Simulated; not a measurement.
# Simulated STM of Ir(110)-(1x3)-O, hollow site, part 4 of 4

What would an STM show on Ir(110)-(1x3)-O, hollow site at several biases?

Plane-wave DFT, PBE-D3(BJ), built-in PAW (the session's first sound run).

So far, work function, upper face (eV): step 2 (relaxing the slab, PBE D3(BJ)) 5.07; step 3 (band densities for the images, PBE D3(BJ)) 5.06; step 4 (another functional: hamiltonian.xc = "rpbe") 4.89; step 5 (another functional: hamiltonian.xc = "lda") 5.44.

### Step 6. A changed input

This step: plane-wave DFT, PBE-D3(BJ), built-in PAW; Tersoff-Hamann images.

A run with a changed input: it repeats the earlier run that gave the images with kpoints.mp_grid.grid from [6, 22, 1] to [2, 6, 1]; its output block differs too.

File input.yaml:

```yaml
crystal:
  lattice:
    - [11.52, 0.0, 0.0]
    - [0.0, 2.7152900398, 0.0]
    - [0.0, 0.0, 22.9305800795]
  atoms:
    - { symbol: Ir, position: [1.7e-09, 0.0, 0.3706840372] }
    - { symbol: Ir, position: [0.3333333317, 0.0, 0.3706840372] }
    - { symbol: Ir, position: [0.6666666667, 0.0, 0.3706840372] }
    - { symbol: Ir, position: [0.1666666667, 0.5, 0.4298907828] }
    - { symbol: Ir, position: [0.5000000017, 0.5, 0.4298907828] }
    - { symbol: Ir, position: [0.8333333317, 0.5, 0.4298907828] }
    - { symbol: Ir, position: [-0.0002818381, 0.0, 0.4851962539] }
    - { symbol: Ir, position: [0.3336151714, 0.0, 0.4851962539] }
    - { symbol: Ir, position: [0.6666666667, 0.0, 0.4864349109] }
    - { symbol: Ir, position: [0.1666666667, 0.5, 0.5461677697] }
    - { symbol: Ir, position: [0.4976099727, 0.5, 0.5530355606] }
    - { symbol: Ir, position: [0.8357233606, 0.5, 0.5530355606] }
    - { symbol: Ir, position: [0.0003987835, 0.0, 0.6014963509] }
    - { symbol: Ir, position: [0.3329345499, 0.0, 0.6014963509] }
    - { symbol: Ir, position: [0.6666666667, 0.0, 0.6007433361] }
    - { symbol: O, position: [0.1666666667, 0.5, 0.6330699188] }
kpoints:
  mp_grid: { grid: [2, 6, 1] }
hamiltonian:
  xc: pbe
  dispersion: d3bj
scf:
  occupations: { method: fermi_dirac, width: 0.05 }
  convergence: { dr2_threshold: 1.0e-09 }
  n_extra_bands: 31
efield:
  axis: 3
  dipole_correction: true
  ramp_position: 0.97
  ramp_width: 0.06
output:
  band_densities: [{ e_range: [-0.4, 0] }, { e_range: [0, 0.4] }]
  write_potential: true
  write_density: true
  volumetric_format: npy
```

On the command line:

```
$ dft run input.yaml --threads 4 --pin off --max-ram 12288MiB --backend cpu --events-out ev --progress --plain --runs-dir out
```

Numbers of over 12 decimals in the logs are rounded to 6 here.

Log:

```text
[...]
Crystal: 16 atoms, lattice volume = 717.272 Å³
Basis set: ecut = 420 eV, 14111 PW (Γ)
Bands: 162, of which v1, the nominal top of the filled ones, is band 131 counted from 1 (130 counted from 0)
Symmetry: 4 space group operations
[...]
k-points: 8 of 12
[...]
SCF iter   1: F=—  HF=-179591.332466 eV  |F-HF|=—  |Δ(HF+E_count)|=         —  Δρ=1.31e-2  dr2=1.38e1  ethr=1.77e-3  p=-0.107 e·Å  D=-2.70e-2 V/Å  ΔV_dip=0.62 eV  dr2_dipole=4.62e0  V_vac-E_F(+/−)=5.19/4.57 eV  ⟨swp⟩=9.0  Hψ=5594  notcnv=0  defer=50
[...]
SCF iter  13: F=-179591.145142 eV  HF=-179591.145142 eV  |F-HF|=8.15e-10  |Δ(HF+E_count)|=   2.33e-9  Δρ=1.49e-7  dr2=3.73e-10  ethr=1.00e-12  p=-0.050 e·Å  D=-1.27e-2 V/Å  ΔV_dip=0.29 eV  dr2_dipole=4.06e-12  V_vac-E_F(+/−)=5.05/4.76 eV  ⟨swp⟩=3.0  Hψ=2480  notcnv=0
SCF 1 converged in 13 iterations: F = -179591.145142 eV  dr2 = 3.73e-10
[...]
SCF converged after 13 iterations
Free energy (F): -179591.145142 eV
[...]
Internal energy: -179590.937141 eV  (E = F + TS)
E sigma→0 (E₀):  -179591.041142 eV
Entropy (-TS):   -0.208002 eV (-13.000 meV/atom)
Fermi energy:    4.279742 eV
Dipole field:    D = -0.012739 V/Å  (p = -0.050498 e·Å, saw-weighted, corrected)
Work function:   Φ+ = 5.0536 eV   Φ− = 4.7615 eV
[...]
--- Band table (eV; the first three rows and the last of 8) ---
  k-point 0: bands = [... 127 lower, 3.7645, 3.9068, 3.9263, 3.9479, 4.0440, 4.3092, 4.3314, 4.4162, ... 27 higher]
  k-point 1: bands = [... 127 lower, 3.5827, 3.6802, 3.8212, 3.9562, 4.0816, 4.1384, 4.2122, 4.3636, ... 27 higher]
  k-point 2: bands = [... 127 lower, 4.0383, 4.1189, 4.2119, 4.2486, 4.4676, 4.5110, 4.6028, 4.6566, ... 27 higher]
  k-point 7: bands = [... 127 lower, 4.8630, 4.9699, 5.1804, 5.2198, 5.2373, 5.2385, 5.2697, 5.2932, ... 27 higher]
--- Band densities, each state counted as filled ---
  window                                       electrons  max residual (eV)  cut levels
  e_range: [-0.4, 0]                            8.833333             3.6e-6           0
  e_range: [0, 0.4]                             8.666667             7.2e-5           0
```

The job ended after 43 s (4 threads of Arm Neoverse V1, shared host; peak memory 2.6 GiB; 2.8 min of CPU time).

```tsv
quantity	this run	earlier run	difference
work function, upper face (eV)	5.054	5.055	-0.0019
work function, lower face (eV)	4.761	4.769	-0.0079
dipole along the normal (e·Å)	-0.05050	-0.04945	-0.0010
decay constant at -0.4 V (Å⁻¹)	1.259	1.255	0.0041
corrugation at -0.4 V, setpoint from 3.5 Å (Å)	0.5557	0.4951	0.061
decay constant at +0.4 V (Å⁻¹)	1.179	1.171	0.0076
corrugation at +0.4 V, setpoint from 3.5 Å (Å)	0.8141	0.8942	-0.080
```

What moves beyond 0.01 in its unit (for the dipole 0.5 % and 5e-5 e·Å, for corrugations under 0.1 Å a tenth of their size): corrugation at +0.4 V, setpoint from 3.5 Å (-0.0801 Å), corrugation at -0.4 V, setpoint from 3.5 Å (+0.0605 Å) and dipole along the normal (-0.00104 e·Å).

The change shows in the results, which are not taken further.

### Step 7. The same run with other settings

An input spoilt on purpose, to show how the run answers: it repeats the earlier run that gave the images with efield.axis from 3 to 2, and scf.max_iter set to 60; its output block differs too.

input.yaml, as its differences from that of step 6:

```diff
@@ -23,3 +23,3 @@
 kpoints:
-  mp_grid: { grid: [2, 6, 1] }
+  mp_grid: { grid: [6, 22, 1] }
 hamiltonian:
@@ -31,4 +31,5 @@
   n_extra_bands: 31
+  max_iter: 60
 efield:
-  axis: 3
+  axis: 2
   dipole_correction: true
```

Log:

```text
scf.n_extra_bands = 31 over 131 filled bands (N_el = 261.0): the run solves 162 bands
Engine: dft, aarch64-unknown-linux-gnu
Pseudopotentials: kind: paw
Pseudopotential: Ir, paw, valence charge 17, recommended cutoff 420 eV (normal), Ir.paw
Pseudopotential: O, paw, valence charge 6, recommended cutoff 420 eV (normal), O.paw
Functional definition: PBE
  parameter kappa = 0.804
  parameter beta = 0.066725
  exchange = pbe_x(kappa = kappa, mu = beta*pi^2/3)
  correlation = pbe_c(beta = beta)
Crystal: 16 atoms, lattice volume = 717.272 Å³
Basis set: ecut = 420 eV, 14111 PW (Γ)
Bands: 162, of which v1, the nominal top of the filled ones, is band 131 counted from 1 (130 counted from 0)
Symmetry: 2 space group operations
k-points: 48 of 132 (time reversal used)
Non-local potential: Ir, projectors of the file, l = 0: 3, l = 1: 2, l = 2: 2, l = 3: 1
Non-local potential: O, projectors of the file, l = 0: 2, l = 1: 2, l = 2: 1
PAW form: soft (Blöchl's): semilocal exchange-correlation on the pseudo side does not see the compensation charge
PAW one-centre angular grid: Ir, 590 points (default); XC on 64 Gauss nodes
PAW one-centre angular grid: O, 110 points (default); XC on 64 Gauss nodes
Initial density: superposition of atomic densities (neutral atoms: chi_scale 0, normalization atom), corrected by the library's trained network
Initial wavefunctions: pseudopotential atomic-orbital guess
Functional: x = pbe(κ = 0.804, μ = 0.219515), c = pbe(β = 0.066725)
Error: efield: ion 0 (Ir) at fractional coordinate 0.0000 along the field axis lies inside the sawtooth ramp with 2 of the planes that the density is read on at each end, [0.8700, 0.1300] — the ramp must sit in vacuum (an ion there feels the fictitious reversed slope); set or move the ramp (efield.ramp_position / ramp_width) or move the geometry
```

Elapsed: 0.71 s, on 4 threads; peak memory 2.4 GiB.

The input was rejected at the start.

The program's message: “Error: efield: ion 0 (Ir) at fractional coordinate 0.0000 along the field axis lies inside the sawtooth ramp with 2 of the planes that the density is read on at each end, [0.8700, 0.1300] — the ramp m …”

The fault put into the input: the field along an axis without vacuum.

### Step 8. Outcome

```json
{"work function": "5.06 eV", "filled states, sample bias -0.05 V, setpoint the mean density at 3.5 Å": "corrugation 0.64 Å, highest over Ir", "filled states, sample bias -0.4 V, setpoint the mean density at 3.5 Å": "corrugation 0.50 Å, highest over Ir", "filled states, sample bias -1.2 V, setpoint the mean density at 3.5 Å": "corrugation 0.45 Å, highest over Ir", "empty states, sample bias +0.05 V, setpoint the mean density at 3.5 Å": "corrugation 0.46 Å, highest over Ir", "empty states, sample bias +0.4 V, setpoint the mean density at 3.5 Å": "corrugation 0.89 Å, highest over Ir", "empty states, sample bias +1.2 V, setpoint the mean density at 3.5 Å": "corrugation 0.34 Å, highest over Ir"}
```

What this shows: The bright spots lie over Ir in the filled states and over Ir in the empty states, with corrugations from 0.34 to 0.89 Å. Between 3 and 5 Å the density falls as exp(−2κz) with κ from 1.16 to 1.28 Å⁻¹, so the current drops by a factor of 10 to 13 per ångström. Windows of 0.1 eV or less hold few states of the mesh, so their images are sensitive to sampling. The Tersoff-Hamann model takes an s-wave tip and leaves out forces between tip and sample. The in-plane cell was held at the value typed in, not relaxed. Spin-orbit coupling is left out, which matters for the bands of elements this heavy.

[Logs are printed without paths, hosts, clocks, repeated set-up lines and the standing remarks that a program may print on its own settings, such as how far it seeks lower states.]

[Hosts, paths, dates, database ids (printed as entryN), source tags and the programs' standing remarks are cut or masked in the printed files.]
